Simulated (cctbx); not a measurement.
**Accept or mend?**

Cell a = 13.1450 Å, b = 13.1450 Å, c = 8.0160 Å, α = 90.00°, β = 90.00°, γ = 120.00°; space group R-3 (no. 148).

Simulated single-crystal data (cctbx): Mo Kα, λ = 0.71073 Å, to d = 0.8 Å, 95 % of the full sphere, strongest reflection 40000 counts, noise from counting, a 6 % proportional error and a noise floor of 2 counts (s.d.); no absorption, and some extinction, which the refinements don't model.

An anisotropic refinement with weights 1/σ² prints:

```text
Rint 0.044, 554 unique reflections to 0.80 A
cycle     R1     wR2    GooF  max shift (A)
   1  0.5393  0.8356  21.816   0.00000
final R1 0.5393 wR2 0.8356 GooF 21.816  parameters 34  data/parameter 16.3
atom        x        y        z      Ueq    occ   su(xyz)  su(Uiso or U11)
Sr1    0.00000  0.00000  0.00000   0.0098  1.000  0.00000  0.0104
Mn1    0.00000  0.00000  0.50000   0.0158  1.000  0.00000  0.0195
Mn2    0.16667  0.33333  0.83333   0.0237  1.000  0.00000  0.0229
S1     0.16667  0.33333  0.33333   0.0191  1.000  0.00000  0.0320
S2     0.49234  0.81198  0.99000   0.0144  1.000  0.00253  0.0106
Mn3    0.61617  0.05283  0.25414   0.0230  1.000  0.00196  0.0076
difference map: max 170.17 min -11.86 rms 6.91
Q1    0.0000  0.0000  0.0000    3  170.17  0.00 A from Sr1
Q2    0.0000  0.5000  0.0000    9  113.85  0.00 A from S1
Q3    0.0000  0.0000  0.5000    3   95.16  0.00 A from Mn1
Q4    0.0000  0.5000  0.5000    9   87.75  0.00 A from Mn2
Q5    0.0122  0.1595  0.6776   18   57.39  0.03 A from S2
Q6    0.0500  0.2811  0.0782   18   35.18  0.01 A from Mn3
```

Q: Accept it or mend it, and why?

Mend it. The fault: elements exchanged: Mn3 is S and S1 is Mn. Against the right model at the same level, R1 goes from 0.0152 to 0.5393 and GooF from 1.00 to 21.82 and the top difference peak, 170.2 e/Å³, lies on Sr1. Mn3 has 9 electrons too many, yet its U moves the other way: dispersion, the scale or a false minimum can outweigh the electron count; S1 has 9 electrons too few and its U shrinks to make up, as expected.

The compound is SrMn7S12. The right model at the same level gives:

```text
Rint 0.044, 554 unique reflections to 0.80 A
cycle     R1     wR2    GooF  max shift (A)
   1  0.0305  0.1030   2.689   0.00050
   2  0.0152  0.0382   0.996   0.00000
final R1 0.0152 wR2 0.0382 GooF 0.996  parameters 34  data/parameter 16.3
atom        x        y        z      Ueq    occ   su(xyz)  su(Uiso or U11)
Sr1    0.00000  0.00000  0.00000   0.0097  1.000  0.00000  0.0001
Mn1    0.00000  0.00000  0.50000   0.0158  1.000  0.00000  0.0002
Mn2    0.16667  0.33333  0.83333   0.0238  1.000  0.00000  0.0002
Mn3    0.16667  0.33333  0.33333   0.0192  1.000  0.00000  0.0002
S1     0.49236  0.81199  0.99000   0.0141  1.000  0.00004  0.0002
S2     0.61620  0.05283  0.25417   0.0231  1.000  0.00004  0.0002
difference map: max 0.38 min -0.75 rms 0.12
Q1    0.0022  0.4917  0.2417   18    0.39  1.45 A from S2
Q2    0.1043  0.8926  0.3911   18    0.33  1.45 A from S1
Q3    0.0286  0.7670  0.2784   18    0.33  1.39 A from S1
Q4    0.0000  0.0000  0.2338    6    0.29  1.87 A from Sr1
Q5    0.0543  0.9268  0.9371   18    0.28  1.54 A from Sr1
Q6    0.0186  0.7742  0.7698   18    0.26  1.47 A from S2
```

This is a model crystal, built by substitution and not relaxed, with assumed displacement parameters.

Run times and hardware (cctbx, SrMn7S12), all on 1 thread of Arm Neoverse V2, shared host:

| run | wall time |
| --- | --- |
| refinement | 0.37 s |
| refinement (altered settings) | 0.36 s |

[Middle refinement cycles are left out of these outputs.]

[Logs are printed without paths, hosts, clocks, repeated set-up lines and the standing remarks that a program may print on its own settings, such as how far it seeks lower states.]
